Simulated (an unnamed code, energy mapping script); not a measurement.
# MnBr2 monolayer: exchange couplings from total energies

How strongly do the moments of MnBr2 monolayer couple under LDA+U (2.4 eV)? The plan is to run several orders and fit a Heisenberg model.

Program: the unnamed code. Level of theory: LDA with U = 2.4 eV on Mn d, ortho-atomic projectors; plane waves, U on orthogonalised atomic orbitals unless named otherwise, collinear spin, no spin–orbit coupling. Results are calculated unless marked as measured.

**1. Starting point**

The cell holds 3 atoms: 1 Mn and 2 Br. Its edges and angles: a = 3.820 Å, b = 3.820 Å, c = 18.095 Å, α = 90.0°, β = 90.0°, γ = 120.0°. It derives from MnBr2. one layer cut from the bulk crystal, unrelaxed, 15 A of vacuum. Vacuum lies along c.

A Hubbard U penalises fractional filling of the shell. It raises the cost of virtual hops to the neighbours, so couplings that rest on such hops usually weaken.

**2. Probe run**

One run in the crystal's own cell, under LDA with U = 4.2 eV on Mn d, ortho-atomic projectors, shows which elements keep a moment. Transition or f elements with 0.3 μB or more enter the spin model; moments induced on other atoms do not.

The input, input.yaml:

```yaml
crystal:
  lattice:
    - [3.819999975, 0.0, 0.0]
    - [-1.909999988, 3.308217021, 0.0]
    - [0.0, 0.0, 18.095]
  atoms:
    - { symbol: Mn, position: [0.0, 0.0, 0.5], spin: 4.5 }
    - { symbol: Br, position: [0.666666667, 0.333333333, 0.585521] }
    - { symbol: Br, position: [0.333333333, 0.666666667, 0.414479] }
magnetization:
  spin_polarized: true
kpoints:
  mp_grid: { grid: [8, 8, 1] }
hamiltonian:
  xc: lda
  hubbard:
    sites: [{ species: Mn, l: d, u_eff: 4.2 }]
    projectors: ortho-atomic
scf:
  occupations: { method: fermi_dirac, width: 0.05 }
output:
  eigenvalues: true
```

Started as:

```bash
$ dft run input.yaml --threads 4 --pin off --max-ram 8192MiB --backend cpu --events-out ev --progress --plain --runs-dir out
```

Numbers of over 12 decimals in the logs are rounded to 6 here.

The log of the run:

```text
Engine: dft, aarch64-unknown-linux-gnu
Pseudopotentials: kind: paw
Pseudopotential: Mn, paw, valence charge 15, recommended cutoff 420 eV (normal), Mn.paw
Pseudopotential: Br, paw, valence charge 7, recommended cutoff 420 eV (normal), Br.paw
Functional definition: SPW92
  exchange = slater_x
  correlation = pw_c
Crystal: 3 atoms, lattice volume = 228.674 Å³
Basis set: ecut = 420 eV, 4429 PW (Γ)
Bands: 21, of which v1, the nominal top of the filled ones, is band 15 counted from 1 (14 counted from 0)
Symmetry: 12 space group operations
Space group: P-3m1 (ITA 164), of the structure as read, at distance tolerance 6.1e-5 Å
Magnetic group: BNS 164.85 (UNI 1315), of the structure as read, at distance tolerance 6.1e-5 Å
k-points: 10 of 64
Non-local potential: Mn, projectors of the file, l = 0: 3, l = 1: 2, l = 2: 3, l = 3: 1
Non-local potential: Br, projectors of the file, l = 0: 2, l = 1: 2, l = 2: 2
PAW form: soft (Blöchl's): semilocal exchange-correlation on the pseudo side does not see the compensation charge
PAW frozen core: Mn, regenerated for the run's functional, and the local potential with it (the file was generated under x = pbe(κ = 0.804, μ = 0.219515), c = pbe(β = 0.066725))
PAW frozen core: Br, regenerated for the run's functional, and the local potential with it (the file was generated under x = pbe(κ = 0.804, μ = 0.219515), c = pbe(β = 0.066725))
PAW one-centre angular grid: Mn, 590 points (default); XC on 64 Gauss nodes
PAW one-centre angular grid: Br, 110 points (default); XC on 64 Gauss nodes
Initial density: superposition of atomic densities (neutral atoms: chi_scale 0, normalization atom)
Starting moments: Σ|m| = 4.5 μB on 1 of 3 sites
Initial wavefunctions: pseudopotential atomic-orbital guess
Functional: x = slater, c = lda
iter 1 solved again at ethr=1.67e-3 eV; its pass at ethr=3.10e-3 eV (dr2=4.85e-1 eV) is discarded
SCF iter   1: F=—  HF=-9229.510207 eV  |F-HF|=—  |Δ(HF+E_count)|=         —  Δρ=1.49e-2 (↑1.49e-2 ↓1.10e-2)  dr2=4.61e-1  dr2_m=2.49e-1  M=5.000 μB ∫|m|=5.001 μB  β_m=1.00  ethr=1.67e-3  ⟨swp⟩=1.0  Hψ=3263  notcnv=0
preconditioner: auto → Resta (q_TF=auto, 1.934 Å⁻¹)  ε∞=2.1  [insulator: Δε(μ)=3.017 eV  Ē_g=10.545 eV  σ=0.050 eV  W_gap=1.00  n_scr=28 (ndim 8)  ℏωp=11.3 eV  f_vac=0.632  D(μ)=0.00/eV (n_scr^D=0)  ε∞_Penn≈2.1  vacuum switching on, ρ_ref=8.1e-3 e/Å³]
spin=Collinear: Resta preconditioning applied to the charge; magnetization (m = ρ↑ − ρ↓) channel mixes plain (no charge-response kernel on spin).
SCF iter   2: F=—  HF=-9229.471473 eV  |F-HF|=—  |Δ(HF+E_count)|=   3.87e-2  Δρ=4.40e-3 (↑3.97e-3 ↓4.40e-3)  dr2=1.60e-1  dr2_m=6.23e-4  M=5.000 μB ∫|m|=5.001 μB  β_m=1.00  ethr=1.59e-3  ⟨swp⟩=3.0  Hψ=757  notcnv=0
[...]
iter 12 did not close the SCF: its close was put off for the exchange–correlation potential of the local minority spin (scf_convergence_deferred on its scf_iter line)
SCF iter  12: F=-9229.704426 eV  HF=-9229.704426 eV  |F-HF|=1.68e-8  |Δ(HF+E_count)|=   3.30e-8  Δρ=2.75e-6 (↑2.75e-6 ↓4.50e-7)  dr2=1.57e-8  dr2_m=3.22e-9  M=5.000 μB ∫|m|=5.001 μB  β_m=0.78  ethr=3.45e-10  ⟨swp⟩=2.5  Hψ=1034  notcnv=0
iter 13 met the thresholds in force, and the SCF goes on: an eigenvalue changes by 2.13 meV, over its tolerance of 1.00 meV (output.eigenvalues, Limitations)
SCF iter  13: F=-9229.704426 eV  HF=-9229.704426 eV  |F-HF|=4.06e-10  |Δ(HF+E_count)|=   4.16e-8  Δρ=2.90e-7 (↑2.90e-7 ↓9.30e-8)  dr2=4.20e-10  dr2_m=3.23e-11  M=5.000 μB ∫|m|=5.001 μB  β_m=0.71  ethr=5.40e-11  ⟨swp⟩=1.2  Hψ=1208  notcnv=0
SCF iter  14: F=-9229.704426 eV  HF=-9229.704426 eV  |F-HF|=7.28e-12  |Δ(HF+E_count)|=  8.91e-11  Δρ=2.26e-8 (↑2.26e-8 ↓1.70e-8)  dr2=1.91e-12  dr2_m=3.33e-13  M=5.000 μB ∫|m|=5.001 μB  ethr=1.45e-12  ⟨swp⟩=1.1  Hψ=1161  notcnv=0
SCF 1 converged in 14 iterations: F = -9229.704426 eV  dr2 = 1.91e-12
[...]
SCF converged after 14 iterations
an eigenvalue changed by more than its tolerance at an iteration that met the thresholds in force, so the SCF went on 1 time: the last check found none over its tolerance
Magnetization: 5.0000 μB (17.0000 up, 12.0000 down)
Absolute magnetization: 5.0001 μB (∫|ρ↑−ρ↓|, with the PAW one-centre terms)
Spin contamination: 0.0072 ħ² per cell (⟨S²⟩ above its minimum at these occupations)
Per-site moments (μB) at R_I (Å): [(4.531486, 1.111372), (0.060775, 1.111372), (0.060775, 1.111372)]
Free energy (F): -9229.704426 eV
Harris-Foulkes:  -9229.704426 eV  (|F-HF|=7.28e-12)
Internal energy: -9229.704426 eV  (E = F + TS)
E sigma→0 (E₀):  -9229.704426 eV
Fermi energy:    -1.368135 eV
--- Per-component energies (eV) ---
  E_band       = -627.690746
  E_kinetic    = 564.239634
  E_local      = -13833.471915  (includes V_loc(G=0)·N_el)
  E_nonlocal   = 401.329976
  E_hartree    = 6466.214293
  E_xc         = -630.942497
  E_vxc        = -349.282048  (∫ρ·V_xc dr)
  E_hubbard    = 0.569086  (on-site DFT+U / exact-exchange correction)
  E_vhub       = -9.944460  (the Hubbard potential's part of the band-sum identity)
  E_paw        = -5570.762169  (= ΣΔE_a)
  E_vpaw       = -332.990569  (= ΣTr[D̂ρ^β])
  E_aug_tail   = -0.000011  (compensation charges beyond the density's cutoff)
  E_ewald      = 3372.322200
  E_core_change = 0.796976  (= ΣΔE_core)
  E_smearing   = -0.000000  (= −TS)
  E_closure    = 0.000000  (closes the sum)
  Σ components = -9229.704426   (vs F -9229.704426, Δ=0.00e0)
--- Band table (eV; the first three rows and the last of 20) ---
  k-point 0 ↑: bands = [... 11 lower, -5.9824, -4.4160, -3.7886, -3.7886, -2.9644, -2.9644, 0.6328, 1.9909, ... 2 higher]
  k-point 1 ↑: bands = [... 11 lower, -6.0839, -4.3247, -4.2249, -3.9116, -3.4703, -3.0283, 1.1974, 2.6585, ... 2 higher]
  k-point 2 ↑: bands = [... 11 lower, -6.3311, -5.0476, -4.5358, -4.2636, -3.7879, -3.1162, 1.9350, 2.8272, ... 2 higher]
  k-point 9 ↓: bands = [... 11 lower, -4.5781, 0.8106, 1.0520, 1.0578, 1.2767, 1.3772, 3.0959, 4.4243, ... 2 higher]
Occupation matrices written to <dir>
```

Run time: 3.4 s. Hardware: 4 threads of Arm Neoverse V1, shared host; peak memory 0.51 GiB; 12 s of CPU time.

Reading the cycles: dr2 is the Hartree energy of the density residual (eV), the measure of convergence; HF is the Harris–Foulkes estimate of the energy, which meets the free energy F at convergence.

Spin moment in the sphere by atom:

| atom | spin moment in the sphere (μB) |
| --- | --- |
| Mn1 | 4.53 |
| Br2 | 0.06 |
| Br3 | 0.06 |

The run ends ferromagnetic; Mn carries the moments.

**3. A run to fix the orbital filling**

A corrected shell can settle in several orbital fillings. One parallel run, with an occupation width a fifth wider than the orders use, therefore is to supply the occupation matrices. All orders start from them.

input.yaml, the sections that differ from step 2:

```yaml
kpoints:
  mp_grid: { grid: [10, 10, 1] }
hamiltonian:
  xc: lda
  hubbard:
    sites: [{ species: Mn, l: d, u_eff: 2.4 }]
    projectors: ortho-atomic
scf:
  occupations: { method: fermi_dirac, width: 0.084 }
# crystal, magnetization, output: as in step 2
```

The log of the run:

```text
[...]
Crystal: 3 atoms, lattice volume = 228.674 Å³
Basis set: ecut = 420 eV, 4429 PW (Γ)
Bands: 21, of which v1, the nominal top of the filled ones, is band 15 counted from 1 (14 counted from 0)
Symmetry: 12 space group operations
[...]
k-points: 14 of 100
[...]
Starting moments: Σ|m| = 4.5 μB on 1 of 3 sites
[...]
SCF iter  14: F=-9229.970100 eV  HF=-9229.970100 eV  |F-HF|=1.27e-11  |Δ(HF+E_count)|=  3.18e-10  Δρ=9.22e-8 (↑9.22e-8 ↓2.18e-8)  dr2=1.77e-11  dr2_m=3.75e-12  M=5.000 μB ∫|m|=5.001 μB  ethr=4.24e-12  ⟨swp⟩=1.0  Hψ=1587  notcnv=0
SCF 1 converged in 14 iterations: F = -9229.970100 eV  dr2 = 1.77e-11
[...]
SCF converged after 14 iterations
[...]
Magnetization: 5.0000 μB (17.0000 up, 12.0000 down)
Absolute magnetization: 5.0001 μB (∫|ρ↑−ρ↓|, with the PAW one-centre terms)
[...]
Per-site moments (μB) at R_I (Å): [(4.475103, 1.111372), (0.083970, 1.111372), (0.083970, 1.111372)]
Free energy (F): -9229.970100 eV
[...]
Internal energy: -9229.970100 eV  (E = F + TS)
E sigma→0 (E₀):  -9229.970100 eV
Entropy (-TS):   -0.000000 eV (-0.000 meV/atom)
Fermi energy:    -1.576771 eV
[...]
--- Band table (eV; the first three rows and the last of 28) ---
  k-point 0 ↑: bands = [... 11 lower, -5.4022, -4.4294, -3.7970, -3.7970, -2.7666, -2.7666, 0.6690, 2.0299, ... 2 higher]
  k-point 1 ↑: bands = [... 11 lower, -5.4980, -4.3467, -4.0548, -3.8549, -3.0970, -2.8147, 1.0522, 2.4933, ... 2 higher]
  k-point 2 ↑: bands = [... 11 lower, -5.7067, -4.5124, -4.3167, -4.0497, -3.5686, -2.8971, 1.7785, 2.9882, ... 2 higher]
  k-point 13 ↓: bands = [... 11 lower, -4.6152, 0.2477, 0.3522, 0.4465, 0.7589, 0.8791, 3.2106, 4.6290, ... 2 higher]
Occupation matrices written to <dir>
```

Wall time 4.5 s (4 threads); peak memory 0.55 GiB; 16 s of CPU time.

This step gave:

```
final state                       : ferromagnetic
electrons in the corrected shells : 5.333 e
largest moment                    : 4.475 μB
```

**4. Order 1: parallel, cell A of 6 atoms**

Each cell gets its own parallel run on the same mesh, so that most of the mesh error cancels in the differences.

The input, input.yaml:

```yaml
crystal:
  lattice:
    - [3.819999975, 0.0, 0.0]
    - [-3.819999976, 6.616434042, 0.0]
    - [0.0, 0.0, 18.095]
  atoms:
    - { symbol: Mn, position: [0.0, 0.0, 0.5], spin: 4.5 }
    - { symbol: Mn, position: [0.0, 0.5, 0.5], spin: 4.5 }
    - { symbol: Br, position: [0.666666667, 0.166666666, 0.585521] }
    - { symbol: Br, position: [0.666666667, 0.666666667, 0.585521] }
    - { symbol: Br, position: [0.333333333, 0.333333334, 0.414479] }
    - { symbol: Br, position: [0.333333333, 0.833333333, 0.414479] }
magnetization:
  spin_polarized: true
kpoints:
  mp_grid: { grid: [10, 5, 1] }
hamiltonian:
  xc: lda
  hubbard:
    sites:
      - { species: Mn, l: d, u_eff: 2.4 }
      - { site: 0, l: d, u_eff: 2.4, starting_ns: [{ spin: up, occupation_matrix: mn1_major }, { spin: down, occupation_matrix: mn1_minor }] }
      - { site: 1, l: d, u_eff: 2.4, starting_ns: [{ spin: up, occupation_matrix: mn1_major }, { spin: down, occupation_matrix: mn1_minor }] }
    projectors: ortho-atomic
    occupation_matrices:
      mn1_major:
        matrix:
          - [0.998, 0.0, 0.0, 0.0, 0.0]
          - [0.0, 0.997, 0.0, 0.0, 0.001]
          - [0.0, 0.0, 0.997, 0.001, 0.0]
          - [0.0, 0.0, 0.001, 0.998, 0.0]
          - [0.0, 0.001, 0.0, 0.0, 0.998]
      mn1_minor:
        matrix:
          - [0.027, 0.0, 0.0, 0.0, 0.0]
          - [0.0, 0.096, 0.0, 0.0, -0.049]
          - [0.0, 0.0, 0.096, -0.049, 0.0]
          - [0.0, 0.0, -0.049, 0.063, 0.0]
          - [0.0, -0.049, 0.0, 0.0, 0.063]
scf:
  occupations: { method: fermi_dirac, width: 0.07 }
output:
  eigenvalues: true
  write_density: true
  write_potential: true
  elf: true
  volumetric_format: npy
```

The log of the run:

```text
[...]
Crystal: 6 atoms, lattice volume = 457.347 Å³
Basis set: ecut = 420 eV, 8903 PW (Γ)
Bands: 41, of which v1, the nominal top of the filled ones, is band 29 counted from 1 (28 counted from 0)
Symmetry: 8 space group operations
[...]
k-points: 18 of 50
[...]
Starting moments: Σ|m| = 9 μB on 2 of 6 sites
[...]
SCF iter  13: F=-18459.940201 eV  HF=-18459.940201 eV  |F-HF|=7.28e-12  |Δ(HF+E_count)|=   9.72e-8  Δρ=1.21e-7 (↑1.21e-7 ↓6.43e-8)  dr2=6.44e-11  dr2_m=2.55e-11  M=10.000 μB ∫|m|=10.001 μB  ethr=3.67e-12  ⟨swp⟩=1.3  Hψ=3847  notcnv=0
SCF 1 converged in 13 iterations: F = -18459.940201 eV  dr2 = 6.44e-11
[...]
WARN: The output density's exchange-correlation potential varies sharply where the density is thin. Do not read a vacuum level from v_tot or v_xc, or from such a field of the output density. On a cell that repeats whose density bears no net charge and no dipole along the vacuum's axis use v_es (v_loc + v_h of the components); under efield.dipole_correction with no amplitude use v_es + v_field, which holds any externa [...]
SCF converged after 13 iterations
Magnetization: 10.0000 μB (34.0000 up, 24.0000 down)
Absolute magnetization: 10.0001 μB (∫|ρ↑−ρ↓|, with the PAW one-centre terms)
[...]
Per-site moments (μB) at R_I (Å): [(4.475103, 1.111372), (4.475103, 1.111372), (0.083970, 1.111372), (0.083970, 1.111372), (0.083970, 1.111372), (0.083970, 1.111372)]
Free energy (F): -18459.940201 eV
[...]
Internal energy: -18459.940201 eV  (E = F + TS)
E sigma→0 (E₀):  -18459.940201 eV
Entropy (-TS):   -0.000000 eV (-0.000 meV/atom)
Fermi energy:    -1.577263 eV
[...]
--- Specified on-site occupations, and those of the state reported ---
  electrons in the specified blocks: 10.6660 specified, 10.6656 found
  site 1 (l=d) ↓: largest change of an orbital's occupation 0.0007; electrons 0.3450 specified, 0.3450 found; spectral distance 0.0006
[...]
site 0 (l=d) ↑: largest change of an orbital's occupation 0.0005; electrons 4.9880 specified, 4.9878 found; spectral distance 0.0007
[...]
--- Band table (eV; the first three rows and the last of 36) ---
  k-point 0 ↑: bands = [... 25 lower, -5.0798, -4.8531, -4.4294, -3.7971, -3.7971, -3.1395, -2.9544, -2.7666, ... 8 higher]
  k-point 1 ↑: bands = [... 25 lower, -4.8920, -4.6942, -4.3467, -4.0548, -3.8549, -3.2271, -3.0970, -2.9531, ... 8 higher]
  k-point 2 ↑: bands = [... 25 lower, -4.6223, -4.5124, -4.3658, -4.3167, -4.0497, -3.5686, -3.4498, -2.9415, ... 8 higher]
  k-point 17 ↓: bands = [... 25 lower, 0.0752, 0.3388, 0.3388, 0.4669, 0.4669, 0.7448, 0.7448, 0.9421, ... 8 higher]
Occupation matrices written to <dir>
```

Wall time 28 s (4 threads); peak memory 1.3 GiB; 1.7 min of CPU time.

Spin moment in the sphere by atom:

```csv
atom,spin moment in the sphere (μB)
Mn1,4.48
Mn2,4.48
Br3,0.08
Br4,0.08
Br5,0.08
Br6,0.08
```

The run ends ferromagnetic.

Spin density in the cb plane at fractional x = 0.000, with atoms of Mn within 0.2 Å of it.

Ten even steps from '0' (0.0 e/Å³) to '9' (6.7 e/Å³), each cell a mean:
```
00000000000000000000046200000000000000000000
00000000000000000000000000000000000000000000
00000000000000000000000000000000000000000000
00000000000000000000000000000000000000000000
00000000000000000000000000000000000000000000
00000000000000000000000000000000000000000000
00000000000000000000000000000000000000000000
00000000000000000000022100000000000000000000
00000000000000000000169300000000000000000000
00000000000000000000046200000000000000000000
00000000000000000000001000000000000000000000
00000000000000000000000000000000000000000000
00000000000000000000000000000000000000000000
00000000000000000000000000000000000000000000
00000000000000000000000000000000000000000000
00000000000000000000000000000000000000000000
00000000000000000000012100000000000000000000
00000000000000000000169300000000000000000000
```
Columns run along c (18.1 Å), rows up along b (7.6 Å). Atoms in or near the plane, at fractional coordinates: Mn at (0.50, 0.00), Mn at (0.50, 0.50).

ELF in the cb plane at fractional x = 0.000, with atoms of Mn within 0.2 Å of it. It is the smooth field of the valence electrons, not physical close to the nuclei.

Ten even steps from '0' (0.00) to '9' (0.85), each cell a mean:
```
00000000000000000011389621000000000000000000
00000000000000001232134212221000000000000000
00000000000000135675311246764200000000000000
00000000000000257898521378986310000000000000
00000000000001358998621479987410000000000000
00000000000000246887411268875310000000000000
00000000000000013453112124542100000000000000
00000000000000000111256411100000000000000000
00000000000000000001499721000000000000000000
00000000000000000011389621000000000000000000
00000000000000001222134212221000000000000000
00000000000000135675211246764100000000000000
00000000000000257898521378986310000000000000
00000000000001358998621479987410000000000000
00000000000000246887411268875310000000000000
00000000000000013453212124542100000000000000
00000000000000000111256411110000000000000000
00000000000000000001499721000000000000000000
```
Columns run along c (18.1 Å), rows up along b (7.6 Å). Atoms in or near the plane, at fractional coordinates: Mn at (0.50, 0.00), Mn at (0.50, 0.50).

(Part 1 of 3 ends here.)

[Logs and program files are shortened in this print: banners, set-up blocks, solver, clock and traceback lines can be left out without a mark of their own.]

[Logs are printed without paths, hosts, clocks, repeated set-up lines and the standing remarks that a program may print on its own settings, such as how far it seeks lower states.]

[Hosts, paths, dates, database ids (printed as entryN), source tags and the programs' standing remarks are cut or masked in the printed files.]

[Where a cell is said to come from a database of computed structures, the database is the Materials Project.]
